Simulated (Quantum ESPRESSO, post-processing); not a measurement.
# 1T-MgBr2, 1 layer: solver and mixing choices, part 3 of 3

Wanted: time, iterations and memory of 1T-MgBr2, 1 layer by eigensolver and mixing.

Quantum ESPRESSO 7.5; plane-wave DFT, PBE, PseudoDojo norm-conserving pseudopotentials.

So far. Step 7 (SCF with pw.x: david, local-TF mixing, beta 0.2 …): Counted from each run's own zero (the valence top), the vacuum level differs from the first run's by +1 meV. Step 8 (Ground state: david, local-TF mixing, beta 0.4, history …): Counted from each run's own zero (the valence top), the vacuum level differs from the first run's by -0 meV.

## (9) SCF with pw.x: cg, local-TF mixing, beta 0.4, history 8

Input file c7.in:

```
&control
  prefix = 'c7'
  outdir = './out'
  pseudo_dir = './pseudo'
  calculation = 'scf'
  tprnfor = .true.
/
&system
  ibrav = 0
  nat = 3
  ntyp = 2
  ecutwfc = 76
  ecutrho = 304
  occupations = 'smearing'
  smearing = 'fd'
  degauss = 0.004
  assume_isolated = 'esm'
  esm_bc = 'bc1'
/
&electrons
  conv_thr = 1e-07
  mixing_beta = 0.4
  electron_maxstep = 80
  mixing_mode = 'local-TF'
  diagonalization = 'cg'
  mixing_ndim = 8
/
ATOMIC_SPECIES
  Br  79.9040  Br.dojo-sr-pbe-0.4.1-standard.upf
  Mg  24.3050  Mg.dojo-sr-pbe-0.4.1-standard.upf
CELL_PARAMETERS angstrom
  3.88000000000000 0.00000000000000 0.00000000000000
  -1.94000000000000 3.36017856668362 0.00000000000000
  0.00000000000000 0.00000000000000 19.47621236299851
ATOMIC_POSITIONS crystal
  Br  0.666666666667 0.333333333333 -0.063570172599
  Mg  0.000000000000 0.000000000000 0.000000000000
  Br  0.333333333333 0.666666666667 0.063570172599
K_POINTS automatic
  6 6 1 0 0 0
```

Launch:

```
> OMP_NUM_THREADS=1 mpirun -n 4 pw.x -nk 2 -in c7.in > c7.out
```

What it wrote:

```text
[banner, memory and clock lines left out]
Program PWSCF v.7.5 starts
[...]
Message from routine setup:
[...]
number of electrons       =        24.00
     number of Kohn-Sham states=           16
     kinetic-energy cutoff     =      76.0000  Ry
     charge density cutoff     =     304.0000  Ry
[...]
number of k points=     7  Fermi-Dirac smearing, width (Ry)=  0.0040
[...]
Dense  grid:   153439 G-vectors     FFT dimensions: (  45,  45, 216)
[...]
negative rho (up, down):  4.807E-05 0.000E+00
     Starting wfcs are   13 randomized atomic wfcs +    3 random wfcs
[...]
negative rho (up, down):  2.476E-08 0.000E+00
[...]
estimated scf accuracy    <       0.05828442 Ry
[...]
negative rho (up, down):  3.381E-06 0.000E+00
[...]
estimated scf accuracy    <       0.02938002 Ry
[...]
estimated scf accuracy    <       0.00122877 Ry
[...]
estimated scf accuracy    <       0.00046895 Ry
[...]
estimated scf accuracy    <       0.00002775 Ry
[...]
estimated scf accuracy    <       0.00001839 Ry
[...]
estimated scf accuracy    <       0.00000748 Ry
[...]
negative rho (up, down):  1.973E-05 0.000E+00
[...]
estimated scf accuracy    <       0.00000567 Ry
[...]
negative rho (up, down):  9.964E-06 0.000E+00
[...]
estimated scf accuracy    <       0.00000110 Ry
[...]
negative rho (up, down):  5.714E-05 0.000E+00
[...]
estimated scf accuracy    <       0.00000032 Ry
[...]
the Fermi energy is    -5.4921 ev
!    total energy              =    -182.02219927 Ry
     estimated scf accuracy    <       0.00000009 Ry
     smearing contrib. (-TS)   =      -0.00000000 Ry
     internal energy E=F+TS    =    -182.02219927 Ry
[...]
one-electron contribution =     269.19467585 Ry
     hartree contribution      =    -140.34079108 Ry
     xc contribution           =     -36.83475095 Ry
     ewald contribution        =    -274.04133309 Ry
     convergence has been achieved in  11 iterations
[...]
Total force =     0.103432     Total SCF correction =     0.000340
[...]
```

Elapsed: 32 s, on 4 MPI ranks of Arm Neoverse V1, shared host; peak memory 0.45 GiB; 2.1 min of CPU time.

Read from the output:

| Property | Result |
| --- | --- |
| Fermi energy | -5.492 eV |
| valence top, on the run's zero | -7.196 eV |
| conduction bottom, on the run's zero | -2.200 eV |
| gap by band count | 4.995 eV |
| vacuum line at the lower end of the cell, over the valence top | 7.196 eV |
| vacuum line at the upper end of the cell, over the valence top | 7.196 eV |

The program's own clock; routines nest. Time by routine:

```
   routine  wall time (s)  calls
     PWSCF          31.45      1
 electrons          30.23      1
   c_bands          20.64     12
     h_psi           18.3   2170
  ccgdiagg          16.43     48
      fftw          15.99   6428
  vloc_psi          15.32   2170
   hs_1psi          14.28   2126
   mix_rho           6.12     12
    wfcrot           4.25     44
      ffts           3.87   1128
  sum_band           2.35     12
    calbec           2.27   4312
add_vuspsi           1.68   2170
```

Counted from each run's own zero (the valence top), the vacuum level differs from the first run's by -1 meV.

## (10) SCF with pw.x: ppcg, local-TF mixing, beta 0.4, history 8

c8.in is the input of step 9 with these lines changed:

```diff
@@ -1,3 +1,3 @@
 &control
-  prefix = 'c7'
+  prefix = 'c8'
   outdir = './out'
@@ -24,3 +24,3 @@
   mixing_mode = 'local-TF'
-  diagonalization = 'cg'
+  diagonalization = 'ppcg'
   mixing_ndim = 8
```

Launch:

```
> OMP_NUM_THREADS=1 mpirun -n 4 pw.x -nk 2 -in c8.in > c8.out
```

What it wrote:

```text
[banner, memory and clock lines left out]
Program PWSCF v.7.5 starts

          URL

 %%%%%%%%%%%%%%%%%%%%%%%%%%%%%%%%%%%%%%%%%%%%%%%%%%%%%%%%%%%%%%%%%%%%%%%%%%%%%%
     Error in routine iosys (1):
     PPCG diagonalization not supported anymore (Dec. 2024)
 %%%%%%%%%%%%%%%%%%%%%%%%%%%%%%%%%%%%%%%%%%%%%%%%%%%%%%%%%%%%%%%%%%%%%%%%%%%%%%

     stopping ...
[the rest left out]
```

Elapsed: 0.76 s, on 4 MPI ranks; peak memory 0.09 GiB.

The input was rejected at the start.

The fault put into the input: an eigensolver that this release has dropped (electrons.diagonalization = "ppcg").

The message: “iosys (1): PPCG diagonalization not supported anymore (Dec. 2024)”. This release no longer has that solver; david, paro or rmm-davidson serve.

## (11) Self-consistent run: paro, local-TF mixing, beta 0.4, history 8

c9.in is the input of step 10 with these lines changed:

```diff
@@ -1,3 +1,3 @@
 &control
-  prefix = 'c8'
+  prefix = 'c9'
   outdir = './out'
@@ -24,3 +24,3 @@
   mixing_mode = 'local-TF'
-  diagonalization = 'ppcg'
+  diagonalization = 'paro'
   mixing_ndim = 8
```

Launch:

```
> OMP_NUM_THREADS=1 mpirun -n 4 pw.x -nk 2 -in c9.in > c9.out
```

What it wrote:

```text
[banner, memory and clock lines left out]
Program PWSCF v.7.5 starts
[...]
Message from routine setup:
[...]
number of electrons       =        24.00
     number of Kohn-Sham states=           16
     kinetic-energy cutoff     =      76.0000  Ry
     charge density cutoff     =     304.0000  Ry
[...]
number of k points=     7  Fermi-Dirac smearing, width (Ry)=  0.0040
[...]
Dense  grid:   153439 G-vectors     FFT dimensions: (  45,  45, 216)
[...]
negative rho (up, down):  4.807E-05 0.000E+00
     Starting wfcs are   13 randomized atomic wfcs +    3 random wfcs
[...]
negative rho (up, down):  3.149E-08 0.000E+00
[...]
estimated scf accuracy    <       0.05496756 Ry
[...]
negative rho (up, down):  5.919E-06 0.000E+00
[...]
estimated scf accuracy    <       0.03113453 Ry
[...]
estimated scf accuracy    <       0.00205663 Ry
[...]
estimated scf accuracy    <       0.00063771 Ry
[...]
estimated scf accuracy    <       0.00008123 Ry
[...]
estimated scf accuracy    <       0.00002749 Ry
[...]
estimated scf accuracy    <       0.00000689 Ry
[...]
negative rho (up, down):  3.084E-05 0.000E+00
[...]
estimated scf accuracy    <       0.00000320 Ry
[...]
negative rho (up, down):  4.504E-05 0.000E+00
[...]
estimated scf accuracy    <       0.00000168 Ry
[...]
negative rho (up, down):  5.606E-05 0.000E+00
[...]
estimated scf accuracy    <       0.00000044 Ry
[...]
negative rho (up, down):  1.556E-05 0.000E+00
[...]
estimated scf accuracy    <       0.00000011 Ry
[...]
the Fermi energy is    -5.4904 ev
!    total energy              =    -182.02219929 Ry
     estimated scf accuracy    <          8.0E-09 Ry
     smearing contrib. (-TS)   =      -0.00000000 Ry
     internal energy E=F+TS    =    -182.02219929 Ry
[...]
one-electron contribution =     269.19636602 Ry
     hartree contribution      =    -140.34277955 Ry
     xc contribution           =     -36.83445267 Ry
     ewald contribution        =    -274.04133309 Ry
     convergence has been achieved in  12 iterations
[...]
Total force =     0.103429     Total SCF correction =     0.000082
[...]
```

Wall time 1.8 min (4 MPI ranks); peak memory 0.45 GiB; 7.2 min of CPU time.

Numbers from this step:

```
Fermi energy                                                   : -5.490 eV
valence top, on the run's zero                                 : -7.195 eV
vacuum line at the lower end of the cell, over the valence top : 7.195 eV
vacuum line at the upper end of the cell, over the valence top : 7.195 eV
```

The program's own clock; routines nest. Time by routine:

```
     routine  wall time (s)  calls
       PWSCF          107.5      1
   electrons          106.4      1
     c_bands          96.32     13
      paro_k          92.58     52
       h_psi          79.19   2815
    vloc_psi          71.51   2815
        fftw          68.24  29284
     mix_rho           6.49     13
        ffts           4.16   1272
  add_vuspsi           3.77   2815
      calbec           3.73   2831
h_psi:calbec           3.68   2815
    sum_band           2.47     13
    v_of_rho           1.06     13
```

Counted from each run's own zero (the valence top), the vacuum level differs from the first run's by -2 meV.

## (12) Self-consistent run: rmm-davidson, local-TF mixing, beta 0.4, history 8

c10.in is the input of step 11 with these lines changed:

```diff
@@ -1,3 +1,3 @@
 &control
-  prefix = 'c9'
+  prefix = 'c10'
   outdir = './out'
@@ -24,3 +24,3 @@
   mixing_mode = 'local-TF'
-  diagonalization = 'paro'
+  diagonalization = 'rmm-davidson'
   mixing_ndim = 8
```

Launch:

```
> OMP_NUM_THREADS=1 mpirun -n 4 pw.x -nk 2 -in c10.in > c10.out
```

What it wrote:

```text
[banner, memory and clock lines left out]
Program PWSCF v.7.5 starts
[...]
Message from routine setup:
[...]
number of electrons       =        24.00
     number of Kohn-Sham states=           16
     kinetic-energy cutoff     =      76.0000  Ry
     charge density cutoff     =     304.0000  Ry
[...]
number of k points=     7  Fermi-Dirac smearing, width (Ry)=  0.0040
[...]
Dense  grid:   153439 G-vectors     FFT dimensions: (  45,  45, 216)
[...]
negative rho (up, down):  4.807E-05 0.000E+00
     Starting wfcs are   13 randomized atomic wfcs +    3 random wfcs
[...]
negative rho (up, down):  3.664E-07 0.000E+00
[...]
estimated scf accuracy    <       0.06406112 Ry
[...]
negative rho (up, down):  8.389E-06 0.000E+00
[...]
estimated scf accuracy    <       0.03740833 Ry
[...]
negative rho (up, down):  1.589E-06 0.000E+00
[...]
estimated scf accuracy    <       0.00575692 Ry
[...]
estimated scf accuracy    <       0.00297294 Ry
[...]
estimated scf accuracy    <       0.00082019 Ry
[...]
estimated scf accuracy    <       0.00073272 Ry
[...]
estimated scf accuracy    <       0.00047676 Ry
[...]
estimated scf accuracy    <       0.00006375 Ry
[...]
estimated scf accuracy    <       0.00016035 Ry
[...]
negative rho (up, down):  2.511E-07 0.000E+00
[...]
estimated scf accuracy    <       0.00000368 Ry
[...]
negative rho (up, down):  6.572E-07 0.000E+00
[...]
estimated scf accuracy    <       0.00000226 Ry
[...]
negative rho (up, down):  3.724E-06 0.000E+00
[...]
estimated scf accuracy    <       0.00000077 Ry
[...]
estimated scf accuracy    <       0.00000015 Ry
[...]
the Fermi energy is    -5.4904 ev
!    total energy              =    -182.02219929 Ry
     estimated scf accuracy    <       0.00000001 Ry
     smearing contrib. (-TS)   =      -0.00000000 Ry
     internal energy E=F+TS    =    -182.02219929 Ry
[...]
one-electron contribution =     269.19644239 Ry
     hartree contribution      =    -140.34286048 Ry
     xc contribution           =     -36.83444811 Ry
     ewald contribution        =    -274.04133309 Ry
     convergence has been achieved in  14 iterations
[...]
Total force =     0.103476     Total SCF correction =     0.000140
[...]
```

The job ended after 36 s (4 MPI ranks; peak memory 0.47 GiB; 2.3 min of CPU time).

Read from the output:

```
valence top, on the run's zero                                 : -7.196 eV
conduction bottom, on the run's zero                           : -2.201 eV
vacuum line at the lower end of the cell, over the valence top : 7.196 eV
vacuum line at the upper end of the cell, over the valence top : 7.196 eV
```

The program's own clock; routines nest. Time by routine:

```
  routine  wall time (s)  calls
    PWSCF          34.95      1
electrons          33.78      1
  c_bands          21.77     15
    h_psi          18.35    505
     fftw          17.71   7470
 vloc_psi           16.7    505
  mix_rho           7.81     15
crmmdiagg           7.28     40
     ffts           4.88   1472
   wfcrot           4.12     44
 sum_band           2.84     15
 v_of_rho           1.22     15
 init_run           0.87      1
   calbec           0.83    521
```

Counted from each run's own zero (the valence top), the vacuum level differs from the first run's by -1 meV.

## (13) The series side by side

All levels:

```
                                             level  vacuum level over the valence top (eV)  its change from the first (meV)  energy from the first (meV an atom)  SCF iterations  wall time (s)  peak memory (GiB)  CPU time (s)
       david, local-TF mixing, beta 0.4, history 8                                   7.197                                0                                    0              19          50.36               0.48         194.3
          david, plain mixing, beta 0.4, history 8                                   7.194                           -3.079                             -9.07e-5              10          28.82               0.42         111.1
          david, plain mixing, beta 0.7, history 8                                   7.196                           -1.107                             -3.63e-4               9          27.38               0.42         106.2
             david, TF mixing, beta 0.4, history 8                                   7.197                             0.09                             -9.07e-5              31          62.91               0.42         248.1
       david, local-TF mixing, beta 0.7, history 8                                   7.195                            -2.13                             -3.17e-4              16          51.07               0.47         196.1
       david, local-TF mixing, beta 0.2, history 8                                   7.198                            1.291                             -3.17e-4              29          68.17               0.47         265.8
       david, local-TF mixing, beta 0.4, history 4                                   7.197                            -0.18                             -3.17e-4              17          47.25               0.43         184.8
          cg, local-TF mixing, beta 0.4, history 8                                   7.196                           -1.476                             -3.17e-4              11          32.02               0.45         124.8
        paro, local-TF mixing, beta 0.4, history 8                                   7.195                           -1.863                             -4.08e-4              12          108.1               0.45         429.9
rmm-davidson, local-TF mixing, beta 0.4, history 8                                   7.196                            -0.95                             -4.08e-4              14          35.52               0.47         139.1
```

## (14) Results

```yaml
fastest: david, plain mixing, beta 0.7, history 8: 27 s, 9 iterations
slowest_that_converged: paro, local-TF mixing, beta 0.4, history 8: 1.8 min, 12 iterations
fewest_iterations: david, plain mixing, beta 0.7, history 8: 9
largest_change_of_the_vacuum_level: 3 meV
```

What this shows: The fastest choice is david, plain mixing, beta 0.7, history 8: 27 s, 9 iterations. The converged runs took 9 to 31 iterations and agree within 4 meV in the vacuum level; counts also move with the parallel layout and the random start, so differences of a few iterations rank nothing. Refused or stopped by an error: ppcg, local-TF mixing, beta 0.4, history 8. The times come from a shared host and are rough. Peak memory is sampled during the run and can miss the peak. The geometry is as built, not relaxed.

[Logs are printed without paths, hosts, clocks, repeated set-up lines and the standing remarks that a program may print on its own settings, such as how far it seeks lower states.]

[Hosts, paths, dates, database ids (printed as entryN), source tags and the programs' standing remarks are cut or masked in the printed files.]

[Maps of the electrostatic potential energy from the unnamed code leave out the sawtooth potential of an applied field or a dipole correction, so their vacuum need not be flat; planar profiles and work functions include it.]
